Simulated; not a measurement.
# Si on Au(100): change of the work function

How does Si on the hollow site change the work function of Au(100) as the layer fills?

Program: an electronic-structure code. Level of theory: plane-wave DFT, PBE, built-in PAW. Results are calculated unless marked as measured.

**1. Starting point**

The cell holds 4 atoms: 4 Au. Cell: a = 2.885 Å, b = 2.885 Å, c = 24.120 Å, α = 90.0°, β = 90.0°, γ = 90.0°. Vacuum lies along c.

**2. The clean slab**

The bare slab comes first, as the zero from which every change is counted. The two lowest layers are held at bulk places and the upper ones relax. The dipole correction removes the false field that a one-sided slab makes across the periodic vacuum, so each face gets a flat vacuum level of its own.

Contents of input.yaml:

```yaml
crystal:
  lattice:
    - [2.8849956672, 0.0, 0.0]
    - [0.0, 2.8849956672, 0.0]
    - [0.0, 0.0, 24.12]
  atoms:
    - { symbol: Au, position: [0.5, 0.5, 0.3731343284] }
    - { symbol: Au, position: [0.0, 0.0, 0.4577114428] }
    - { symbol: Au, position: [0.5, 0.5, 0.5422885572] }
    - { symbol: Au, position: [0.0, 0.0, 0.6268656716] }
kpoints:
  mp_grid: { grid: [10, 10, 1] }
hamiltonian:
  xc: pbe
scf:
  occupations: { method: fermi_dirac, width: 0.1 }
  convergence: { dr2_threshold: 1.0e-08 }
efield:
  axis: 3
  dipole_correction: true
  ramp_position: 0.97
  ramp_width: 0.06
relax:
  f_tol: 0.02
  max_steps: 60
  constraints: [{ sites: [0, 1] }]
output:
  write_potential: true
  write_density: true
  volumetric_format: npy
```

On the command line:

```
$ dft run input.yaml --threads 4 --pin off --max-ram 12288MiB --backend cpu --events-out ev --progress --plain --runs-dir out
```

Numbers of over 12 decimals in the logs are rounded to 6 here.

The log of the run:

```text
Engine: dft, aarch64-unknown-linux-gnu
Pseudopotentials: kind: paw
Pseudopotential: Au, paw, valence charge 19, recommended cutoff 420 eV (normal), Au.paw
Functional definition: PBE
  parameter kappa = 0.804
  parameter beta = 0.066725
  exchange = pbe_x(kappa = kappa, mu = beta*pi^2/3)
  correlation = pbe_c(beta = beta)
Crystal: 4 atoms, lattice volume = 200.756 Å³
Basis set: ecut = 420 eV, 3901 PW (Γ), exchange–correlation on 40×40×324 points (8 copies of the dense FFT grid, shifted against one another)
Bands: 46, of which v1, the nominal top of the filled ones, is band 38 counted from 1 (37 counted from 0)
Symmetry: 8 space group operations
k-points: 21 of 100
Non-local potential: Au, projectors of the file, l = 0: 3, l = 1: 2, l = 2: 2, l = 3: 1
PAW form: soft (Blöchl's): semilocal exchange-correlation on the pseudo side does not see the compensation charge
PAW one-centre angular grid: Au, 590 points (default); XC on 64 Gauss nodes
Initial density: superposition of atomic densities (neutral atoms: chi_scale 0, normalization atom), corrected by the library's trained network
Initial wavefunctions: pseudopotential atomic-orbital guess
Functional: x = pbe(κ = 0.804, μ = 0.219515), c = pbe(β = 0.066725)
SCF iter   1: F=—  HF=-52596.391833 eV  |F-HF|=—  |Δ(HF+E_count)|=         —  Δρ=3.01e-3  dr2=2.11e-1  ethr=1.77e-3  p=0.000 e·Å  D=2.95e-13 V/Å  ΔV_dip=-0.00 eV  dr2_dipole=3.71e-8  V_vac-E_F(+/−)=4.70/4.70 eV  ⟨swp⟩=8.4  Hψ=4287  notcnv=0  defer=5
efield: sawtooth ramp at fractional position 0.9700 (set: `efield.ramp_position`, or a place that a band, a saddle search or an elastic batch's reference lends), width 0.0600; the density the first Hamiltonian is built on has a dipole p = 0.000 e·Å; the dipole correction subtracts the counter field D = 2.95e-13 V/Å, which shifts the + side's vacuum level by -0.00 eV against the − side's; the planar-averaged density in the ramp window peaks in size at 5.1e-6 e/Å³
preconditioner: auto → LDOS  [metal: Δε(μ)=0.207 eV  Ē_g=8.805 eV  σ=0.100 eV  W_gap=0.47  n_scr=44 (ndim 8)  ℏωp=17.4 eV  f_vac=0.605  D(μ)=1.37/eV (n_scr^D=8)  β→1.0]
SCF iter   2: F=—  HF=-52596.386546 eV  |F-HF|=—  |Δ(HF+E_count)|=   5.29e-3  Δρ=2.09e-3  dr2=3.57e-2  ethr=2.78e-4  p=-0.000 e·Å  D=-1.45e-5 V/Å  ΔV_dip=0.00 eV  dr2_dipole=5.88e-8  V_vac-E_F(+/−)=5.09/5.09 eV  ⟨swp⟩=2.2  Hψ=1577  notcnv=0  defer=32
SCF iter   3: F=—  HF=-52596.382408 eV  |F-HF|=—  |Δ(HF+E_count)|=   4.14e-3  Δρ=5.81e-4  dr2=1.22e-3  ethr=4.69e-5  p=-0.000 e·Å  D=-6.77e-6 V/Å  ΔV_dip=0.00 eV  dr2_dipole=5.94e-9  V_vac-E_F(+/−)=5.01/5.01 eV  ⟨swp⟩=2.0  Hψ=1391  notcnv=0  defer=32
SCF iter   4: F=—  HF=-52596.382339 eV  |F-HF|=—  |Δ(HF+E_count)|=   6.92e-5  Δρ=1.90e-4  dr2=1.25e-4  ethr=1.61e-6  p=-0.000 e·Å  D=-3.69e-6 V/Å  ΔV_dip=0.00 eV  dr2_dipole=1.11e-9  V_vac-E_F(+/−)=5.03/5.03 eV  ⟨swp⟩=3.0  Hψ=1942  notcnv=0  defer=32
SCF iter   5: F=—  HF=-52596.382329 eV  |F-HF|=—  |Δ(HF+E_count)|=   9.88e-6  Δρ=4.07e-5  dr2=4.53e-6  ethr=1.65e-7  p=-0.000 e·Å  D=-1.01e-6 V/Å  ΔV_dip=0.00 eV  dr2_dipole=3.23e-10  V_vac-E_F(+/−)=5.03/5.03 eV  ⟨swp⟩=2.1  Hψ=1444  notcnv=0  defer=32
SCF iter   6: F=—  HF=-52596.382319 eV  |F-HF|=—  |Δ(HF+E_count)|=   1.03e-5  Δρ=1.72e-5  dr2=8.50e-7  ethr=5.96e-9  p=-0.000 e·Å  D=-2.74e-7 V/Å  ΔV_dip=0.00 eV  dr2_dipole=7.27e-11  V_vac-E_F(+/−)=5.04/5.04 eV  ⟨swp⟩=3.2  Hψ=1970  notcnv=0  defer=30
SCF iter   7: F=—  HF=-52596.382319 eV  |F-HF|=—  |Δ(HF+E_count)|=   1.41e-7  Δρ=4.93e-6  dr2=3.68e-8  ethr=1.12e-9  p=-0.000 e·Å  D=-7.11e-9 V/Å  ΔV_dip=0.00 eV  dr2_dipole=9.13e-12  V_vac-E_F(+/−)=5.04/5.04 eV  ⟨swp⟩=2.0  Hψ=1396  notcnv=0  defer=30
SCF iter   8: F=-52596.382319 eV  HF=-52596.382319 eV  |F-HF|=1.82e-8  |Δ(HF+E_count)|=   6.31e-8  Δρ=1.29e-6  dr2=4.11e-9  ethr=1.32e-11  p=0.000 e·Å  D=6.15e-8 V/Å  ΔV_dip=-0.00 eV  dr2_dipole=1.74e-13  V_vac-E_F(+/−)=5.04/5.04 eV  ⟨swp⟩=10.1  Hψ=6765  notcnv=0
SCF 1 converged in 8 iterations: F = -52596.382319 eV  dr2 = 4.11e-9
  greatest PAW one-centre occupation: 1.000 electrons in one spin orbital (limit 2), on the Au atom at site 2 (counted from 0), in its partial waves of l = 0
relax step   1: F+E_penalty+E_count = -52596.38231929 eV  Δ(F+E_penalty+E_count) = +0.000e0 eV  max|allowed force component| = 3.398e-1 eV/Å  Δτ_max = 0.0000 Å  (8 SCF iters, accepted)
Initial density: handed on by an earlier stage of this run
Initial wavefunctions: those handed on with the density
iter 1 solved again at ethr=8.47e-5 eV; its pass at ethr=3.10e-3 eV (dr2=6.44e-2 eV) is discarded
SCF iter   1: F=—  HF=-52596.435965 eV  |F-HF|=—  |Δ(HF+E_count)|=         —  Δρ=5.45e-3  dr2=6.17e-2  ethr=8.47e-5  p=0.000 e·Å  D=2.48e-6 V/Å  ΔV_dip=-0.00 eV  dr2_dipole=3.62e-4  V_vac-E_F(+/−)=5.06/5.06 eV  ⟨swp⟩=1.9  Hψ=4163  notcnv=0  defer=29
efield: sawtooth ramp at fractional position 0.9700 (set: `efield.ramp_position`, or a place that a band, a saddle search or an elastic batch's reference lends), width 0.0600; the density the first Hamiltonian is built on has a dipole p = 0.000 e·Å; the dipole correction subtracts the counter field D = 2.48e-6 V/Å, which shifts the + side's vacuum level by -0.00 eV against the − side's; the planar-averaged density in the ramp window peaks in size at 7.0e-6 e/Å³
preconditioner: auto → LDOS  [metal: Δε(μ)=0.121 eV  Ē_g=8.793 eV  σ=0.100 eV  W_gap=0.29  n_scr=44 (ndim 8)  ℏωp=17.4 eV  f_vac=0.598  D(μ)=1.50/eV (n_scr^D=8)  β→1.0]
SCF iter   2: F=—  HF=-52596.437868 eV  |F-HF|=—  |Δ(HF+E_count)|=   1.90e-3  Δρ=3.97e-3  dr2=8.39e-2  ethr=8.12e-5  p=0.005 e·Å  D=4.64e-3 V/Å  ΔV_dip=-0.11 eV  dr2_dipole=1.00e-2  V_vac-E_F(+/−)=4.93/5.04 eV  ⟨swp⟩=2.1  Hψ=1696  notcnv=0  defer=29
SCF iter   3: F=—  HF=-52596.420283 eV  |F-HF|=—  |Δ(HF+E_count)|=   1.76e-2  Δρ=7.29e-4  dr2=2.04e-3  ethr=8.12e-5  p=-0.001 e·Å  D=-8.39e-4 V/Å  ΔV_dip=0.02 eV  dr2_dipole=3.80e-4  V_vac-E_F(+/−)=5.07/5.05 eV  ⟨swp⟩=2.0  Hψ=1587  notcnv=0  defer=29
SCF iter   4: F=—  HF=-52596.420175 eV  |F-HF|=—  |Δ(HF+E_count)|=   1.08e-4  Δρ=3.54e-4  dr2=5.55e-4  ethr=2.68e-6  p=-0.001 e·Å  D=-9.16e-4 V/Å  ΔV_dip=0.02 eV  dr2_dipole=7.86e-5  V_vac-E_F(+/−)=5.07/5.05 eV  ⟨swp⟩=2.4  Hψ=1633  notcnv=0  defer=29
SCF iter   5: F=—  HF=-52596.420064 eV  |F-HF|=—  |Δ(HF+E_count)|=   1.11e-4  Δρ=5.56e-5  dr2=1.68e-5  ethr=7.30e-7  p=-0.002 e·Å  D=-1.71e-3 V/Å  ΔV_dip=0.04 eV  dr2_dipole=2.58e-6  V_vac-E_F(+/−)=5.09/5.05 eV  ⟨swp⟩=2.0  Hψ=1445  notcnv=0  defer=29
SCF iter   6: F=—  HF=-52596.420032 eV  |F-HF|=—  |Δ(HF+E_count)|=   3.12e-5  Δρ=2.10e-5  dr2=1.29e-6  ethr=2.22e-8  p=-0.002 e·Å  D=-1.76e-3 V/Å  ΔV_dip=0.04 eV  dr2_dipole=3.39e-7  V_vac-E_F(+/−)=5.09/5.05 eV  ⟨swp⟩=3.1  Hψ=1714  notcnv=0  defer=29
SCF iter   7: F=—  HF=-52596.420033 eV  |F-HF|=—  |Δ(HF+E_count)|=   1.18e-6  Δρ=4.88e-6  dr2=3.69e-8  ethr=1.70e-9  p=-0.002 e·Å  D=-1.81e-3 V/Å  ΔV_dip=0.04 eV  dr2_dipole=2.46e-9  V_vac-E_F(+/−)=5.09/5.05 eV  ⟨swp⟩=2.0  Hψ=1400  notcnv=0  defer=32
SCF iter   8: F=-52596.420034 eV  HF=-52596.420034 eV  |F-HF|=9.87e-9  |Δ(HF+E_count)|=   8.70e-8  Δρ=1.41e-6  dr2=3.66e-9  ethr=1.32e-11  p=-0.002 e·Å  D=-1.82e-3 V/Å  ΔV_dip=0.04 eV  dr2_dipole=6.98e-11  V_vac-E_F(+/−)=5.09/5.05 eV  ⟨swp⟩=10.4  Hψ=6848  notcnv=0
SCF 2 converged in 8 iterations: F = -52596.420034 eV  dr2 = 3.66e-9
relax step   2: F+E_penalty+E_count = -52596.42003359 eV  Δ(F+E_penalty+E_count) = -3.771e-2 eV  max|allowed force component| = 3.102e-2 eV/Å  Δτ_max = 0.1954 Å  (8 SCF iters, accepted)
SCF iter   1: F=—  HF=-52596.420140 eV  |F-HF|=—  |Δ(HF+E_count)|=         —  Δρ=1.43e-4  dr2=6.86e-5  ethr=5.75e-7  p=-0.002 e·Å  D=-1.82e-3 V/Å  ΔV_dip=0.04 eV  dr2_dipole=9.22e-6  V_vac-E_F(+/−)=5.09/5.05 eV  ⟨swp⟩=3.0  Hψ=2210  notcnv=0  defer=30
efield: sawtooth ramp at fractional position 0.9700 (set: `efield.ramp_position`, or a place that a band, a saddle search or an elastic batch's reference lends), width 0.0600; the density the first Hamiltonian is built on has a dipole p = -0.002 e·Å; the dipole correction subtracts the counter field D = -1.82e-3 V/Å, which shifts the + side's vacuum level by +0.04 eV against the − side's; the planar-averaged density in the ramp window peaks in size at 6.2e-6 e/Å³
preconditioner: auto → LDOS  [metal: Δε(μ)=0.120 eV  Ē_g=8.793 eV  σ=0.100 eV  W_gap=0.29  n_scr=44 (ndim 8)  ℏωp=17.4 eV  f_vac=0.598  D(μ)=1.50/eV (n_scr^D=8)  β→1.0]
SCF iter   2: F=—  HF=-52596.420123 eV  |F-HF|=—  |Δ(HF+E_count)|=   1.72e-5  Δρ=9.97e-5  dr2=4.65e-5  ethr=9.03e-8  p=-0.002 e·Å  D=-1.98e-3 V/Å  ΔV_dip=0.05 eV  dr2_dipole=4.55e-6  V_vac-E_F(+/−)=5.09/5.05 eV  ⟨swp⟩=2.1  Hψ=1776  notcnv=0  defer=30
SCF iter   3: F=—  HF=-52596.420117 eV  |F-HF|=—  |Δ(HF+E_count)|=   6.23e-6  Δρ=2.15e-5  dr2=9.19e-7  ethr=6.12e-8  p=-0.002 e·Å  D=-1.88e-3 V/Å  ΔV_dip=0.05 eV  dr2_dipole=2.64e-9  V_vac-E_F(+/−)=5.09/5.05 eV  ⟨swp⟩=2.0  Hψ=1396  notcnv=0  defer=30
SCF iter   4: F=—  HF=-52596.420109 eV  |F-HF|=—  |Δ(HF+E_count)|=   7.56e-6  Δρ=5.58e-6  dr2=6.64e-8  ethr=1.21e-9  p=-0.002 e·Å  D=-1.89e-3 V/Å  ΔV_dip=0.05 eV  dr2_dipole=4.02e-10  V_vac-E_F(+/−)=5.09/5.05 eV  ⟨swp⟩=3.0  Hψ=1851  notcnv=0  defer=30
SCF iter   5: F=-52596.420109 eV  HF=-52596.420109 eV  |F-HF|=7.28e-12  |Δ(HF+E_count)|=   1.31e-8  Δρ=1.37e-6  dr2=6.29e-9  ethr=1.32e-11  p=-0.002 e·Å  D=-1.88e-3 V/Å  ΔV_dip=0.05 eV  dr2_dipole=5.85e-10  V_vac-E_F(+/−)=5.09/5.05 eV  ⟨swp⟩=10.0  Hψ=6687  notcnv=0
SCF 3 converged in 5 iterations: F = -52596.420109 eV  dr2 = 6.29e-9
relax step   3: F+E_penalty+E_count = -52596.42010929 eV  Δ(F+E_penalty+E_count) = -7.570e-5 eV  max|allowed force component| = 4.180e-3 eV/Å  Δτ_max = 0.0054 Å  (5 SCF iters, accepted)
NSCF: frozen V_eff on 21 k-points
the band table was solved once a step of the walk had ended and its energy, with any forces and stress, was formed, with the checks that follow a solve (5338 applications of the Hamiltonian). They found nothing against the state; the energy, forces and stress were not computed again (output.eigenvalues in the input reference)
WARN: The output density's exchange-correlation potential varies sharply where the density is thin. Do not read a vacuum level from v_tot or v_xc, or from such a field of the output density. On a cell that repeats whose density bears no net charge and no dipole along the vacuum's axis use v_es (v_loc + v_h of the components); under efield.dipole_correction with no amplitude use v_es + v_field, which holds any externa [...]
SCF converged after 5 iterations
Free energy (F): -52596.420109 eV
Harris-Foulkes:  -52596.420109 eV  (|F-HF|=7.28e-12)
Internal energy: -52596.372692 eV  (E = F + TS)
E sigma→0 (E₀):  -52596.396400 eV
Entropy (-TS):   -0.047418 eV (-11.854 meV/atom)
Fermi energy:    3.627991 eV
Dipole field:    D = -0.001852 V/Å  (p = -0.002054 e·Å, saw-weighted, corrected)
Work function:   Φ+ = 5.0905 eV   Φ− = 5.0459 eV
Levels:          The Fermi level and band energies are counted from a zero that moves with the ramp; work functions are not
--- Per-component energies (eV) ---
  E_band       = -2092.574933
  E_kinetic    = 2416.931505
  E_local      = -116227.909953  (includes V_loc(G=0)·N_el)
  E_nonlocal   = 297.917602
  E_hartree    = 56982.722230
  E_xc         = -909.295827
  E_vxc        = -1097.002378  (∫ρ·V_xc dr)
  E_paw        = -38827.751313  (= ΣΔE_a)
  E_vpaw       = -1447.957865  (= ΣTr[D̂ρ^β])
  E_aug_tail   = 0.005771  (compensation charges beyond the density's cutoff)
  E_efield     = 0.000002  (sawtooth field / dipole correction)
  E_vefield    = 0.010616  (∫n·V_field dr)
  E_ewald      = 43671.007291
  E_smearing   = -0.047418  (= −TS)
  E_closure    = -0.000000  (closes the sum)
  Σ components = -52596.420109   (vs F -52596.420109, Δ=0.00e0)
--- Forces (eV/Å), atoms counted from 1 ---
  atom   1  Au    -0.00000000     0.00000000    -0.33440998
  atom   2  Au     0.00000000     0.00000000     0.33592109
  atom   3  Au    -0.00000000    -0.00000000    -0.00418005
  atom   4  Au     0.00000000     0.00000000     0.00270843
  max |Σ_I F_I| component: 3.95e-5 eV/Å
--- Band table (eV; the first three rows and the last of 21) ---
  k-point 0: bands = [... 34 lower, 1.2703, 1.6682, 1.7591, 1.8259, 1.8259, 3.0709, 4.8215, 8.4417, ... 4 higher]
  k-point 1: bands = [... 34 lower, 1.4471, 1.5201, 1.6488, 1.6665, 1.8696, 3.4763, 5.3920, 8.5893, ... 4 higher]
  k-point 2: bands = [... 34 lower, 1.2997, 1.3405, 1.6430, 1.8266, 2.0000, 4.3013, 6.6246, 8.9317, ... 4 higher]
  k-point 20: bands = [... 34 lower, 2.4603, 2.5465, 5.9560, 5.9560, 8.1511, 8.1511, 8.8238, 8.8336, ... 4 higher]
--- Relaxed structure (3 steps of the walk, 3 accepted, 0 SCFs on fresh bases) ---
  F+E_penalty+E_count = -52596.42010929 eV   max|allowed force component| = 4.180e-3 eV/Å
  atoms:
    - { symbol: Au, position: [0.5, 0.5, 0.373134] }
    - { symbol: Au, position: [0.0, 0.0, 0.457711] }
    - { symbol: Au, position: [0.5, 0.5, 0.546806] }
    - { symbol: Au, position: [1.2975456701632398e-17, 0, 0.634854] }
```

Elapsed: 13 s, on 4 threads of Arm Neoverse V1, shared host; peak memory 0.54 GiB.

The steps of the relaxation:

```tsv
step	energy less that of the first step (eV)	largest force component (eV/Å)
1	0.0000	0.3398
2	-0.0377	0.0310
3	-0.0378	0.0042
```

The run keeps the 8 symmetry operations that it works with, so distortions that break them were not tested.

The atoms that moved most (Å):

```tsv
atom	dx	dy	dz	length
Au4	0.000	0.000	0.193	0.193
Au3	0.000	0.000	0.109	0.109
```

The relaxed structure:

```cif
data_structure
_symmetry_space_group_name_H-M 'P 1'
_symmetry_Int_Tables_number 1
_cell_length_a 2.8850
_cell_length_b 2.8850
_cell_length_c 24.1200
_cell_angle_alpha 90.000
_cell_angle_beta 90.000
_cell_angle_gamma 90.000
_cell_volume 200.76
loop_
_atom_site_label
_atom_site_type_symbol
_atom_site_fract_x
_atom_site_fract_y
_atom_site_fract_z
_atom_site_occupancy
Au1 Au 0.50000 0.50000 0.37313 1
Au2 Au 0.00000 0.00000 0.45771 1
Au3 Au 0.50000 0.50000 0.54681 1
Au4 Au 0.00000 0.00000 0.63485 1
```

This step gave:

```
energy at zero smearing        : -52596.3964 eV
work function, upper face      : 5.091 eV
work function, lower face      : 5.046 eV
dipole along the normal        : -0.002054 e·Å
step between the vacuum levels : 0.04467 eV
```

Running mean over 2.04 Å of the planar mean; the ramp of the sawtooth is left out. Table of electron's electrostatic potential energy less the Fermi level by z:

```tsv
z (Å)	electron's electrostatic potential energy less the Fermi level (eV)
3.0	5.05
3.5	5.05
4.0	5.05
4.5	5.04
5.0	5.04
5.5	5.04
6.0	5.00
6.5	4.88
7.0	4.39
7.5	2.23
8.0	-2.01
8.5	-6.14
9.0	-8.01
9.5	-8.43
10.0	-8.56
10.5	-8.64
11.0	-8.60
11.5	-8.15
12.0	-7.75
12.5	-7.88
13.0	-8.38
13.5	-8.29
14.0	-7.86
14.5	-7.76
15.0	-7.95
15.5	-7.48
16.0	-4.69
16.5	-0.241
17.0	3.41
17.5	4.70
18.0	5.00
18.5	5.07
19.0	5.08
19.5	5.09
20.0	5.09
20.5	5.09
21.0	5.09
```

The relaxation took 3 steps and lowered the energy by 0.038 eV; the largest force on the free atoms ends at 0.0042 eV/Å.

The work function of the upper face is 5.09 eV.

[end of part 1 of 4]

[Logs are printed without paths, hosts, clocks, repeated set-up lines and the standing remarks that a program may print on its own settings, such as how far it seeks lower states.]

[Hosts, paths, dates, database ids (printed as entryN), source tags and the programs' standing remarks are cut or masked in the printed files.]

[Maps of the electrostatic potential energy from the program leave out the sawtooth potential of an applied field or a dipole correction, so their vacuum need not be flat; planar profiles and work functions include it.]
